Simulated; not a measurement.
# TaInSe3 (model cell, started as cubic perovskite with Ta in the octahedra), mode at Γ of 31.2i cm⁻¹, pattern of space group no. 99: energy from the parent against largest atomic shift, fitted and tested on a withheld row

System: TaInSe3 (model cell, started as cubic perovskite with Ta in the octahedra), mode at Γ of 31.2i cm⁻¹, pattern of space group no. 99, 1 In, 1 Ta and 3 Se in the cell. Cell as run: a = 5.019, b = 5.019, c = 5.019 Å, angles 90.0, 90.0, 90.0°, 5 atoms. From the study “What TaInSe3 (model cell, started as cubic perovskite with Ta in the octahedra) distorts into”.

Method: DFT PBEsol, scalar-relativistic, plane waves, PAW. Settings shared by all rows: cutoff 420 eV, 6×6×6 k-mesh, Methfessel-Paxton occupations, smearing width 0.15 eV. Of the 7 patterns followed to their end from this parent, this one ends 140 meV/atom above the lowest, R-3c. Another end point lies within 1 meV/atom; how such a difference moves with mesh and cutoff was not tested. Each path keeps the symmetry of its pattern, so a lower phase may lie along a pattern not tried. An optical mode within 15 cm⁻¹ of zero is at the mercy of small errors in the force constants, and even its sign is uncertain. Spin-orbit coupling is left out, which can matter for the heavy elements here. The starting cell was built on a prototype and not taken from a measurement, so the phase need not exist.

Computed values, one withheld:

| largest atomic shift (Å) | energy from the parent (meV/atom) |
| --- | --- |
| 0 | 0.00 |
| 0.04 | -0.09 |
| 0.08 | -0.34 |
| 0.14 | ? |
| 0.22 | -1.81 |
| 0.32 | -2.17 |
| 0.45 | 1.04 |
| 0.6 | 13.53 |

Q: What energy from the parent should the row at largest atomic shift = 0.14 Å hold? Fit a suitable law to the other rows.

**Law.** Measured from the parent, where it is zero, the energy is expanded in even powers of the amplitude, as for a mode whose two signs are alike. In symbols, E = c2 u² + c4 u⁴ + c6 u⁶, with energy from the parent in meV/atom.

**Fit.** Least squares on 6 rows gives c2 = -52.8773, c4 = 331.853 and c6 = -223.819.

| largest atomic shift (Å) | computed | fit | computed − fit |
| --- | --- | --- | --- |
| 0.04 | -0.09 | -0.084 | -0.006 |
| 0.08 | -0.34 | -0.325 | -0.015 |
| 0.22 | -1.81 | -1.807 | -0.003 |
| 0.32 | -2.17 | -2.175 | 0.005 |
| 0.45 | 1.04 | 1.042 | -0.002 |
| 0.6 | 13.53 | 13.530 | 0.000 |

The quadratic term is negative, so the parent is unstable along this mode; the fit's minimum lies at u = 0.296 Å, 2.24 meV/atom down.

**Prediction.** At largest atomic shift = 0.14 Å the law predicts -0.911 meV/atom. The computed value is -0.94 meV/atom, 0.029 below the prediction. The row lies between fitted rows, so this is an interpolation. The miss is 4.1 times the rms residual of the fit, 0.007.

Wall times in the study that this comes from, which may hold more runs than are used here (PBEsol, TaInSe3, cutoff 420 eV):

| run | atoms | k-mesh | q-mesh | hardware | runs | wall time |
| --- | --- | --- | --- | --- | --- | --- |
| SCF | 5 | 4×4×4 | – | 8 threads of Arm Neoverse N1, shared host | 1 | 1.9 s |
| cell relaxation | 5 | 6×6×6 | – | 8 threads of Arm Neoverse N1, shared host | 1 | 20 s |
| cell relaxation | 5 | 6×6×6 | – | 8 threads of Arm Neoverse N1, overloaded host | 1 | 16 s |
| DFPT phonons | 5 | 6×6×6 | 2×2×2 | 8 threads of Arm Neoverse N1, shared host | 1 | 6.8 min |
| SCF | 10 | 6×4×4 | – | 8 threads of Arm Neoverse N1, shared host | 8 | 11 to 15 s each |
| cell relaxation | 10 | 6×4×4 | – | 8 threads of Arm Neoverse N1, shared host | 1 | 94 s |
| DFPT phonons | 10 | 6×4×4 | – | 8 threads of Arm Neoverse N1, shared host | 1 | 8.1 min |
| SCF | 10 | 6×6×6 | – | 8 threads of Arm Neoverse N1, shared host | 24 | 7 to 24 s each |
| cell relaxation | 10 | 6×6×6 | – | 8 threads of Arm Neoverse N1, shared host | 3 | 1.9 to 2.3 min each |
| DFPT phonons | 10 | 6×6×6 | – | 8 threads of Arm Neoverse N1, shared host | 3 | 8.8 to 19 min each |
| SCF | 5 | 6×6×6 | – | 8 threads of Arm Neoverse N1, shared host | 8 | 2.2 to 5.8 s each |

[Hosts, paths, dates, database ids (printed as entryN), source tags and the programs' standing remarks are cut or masked in the printed files.]
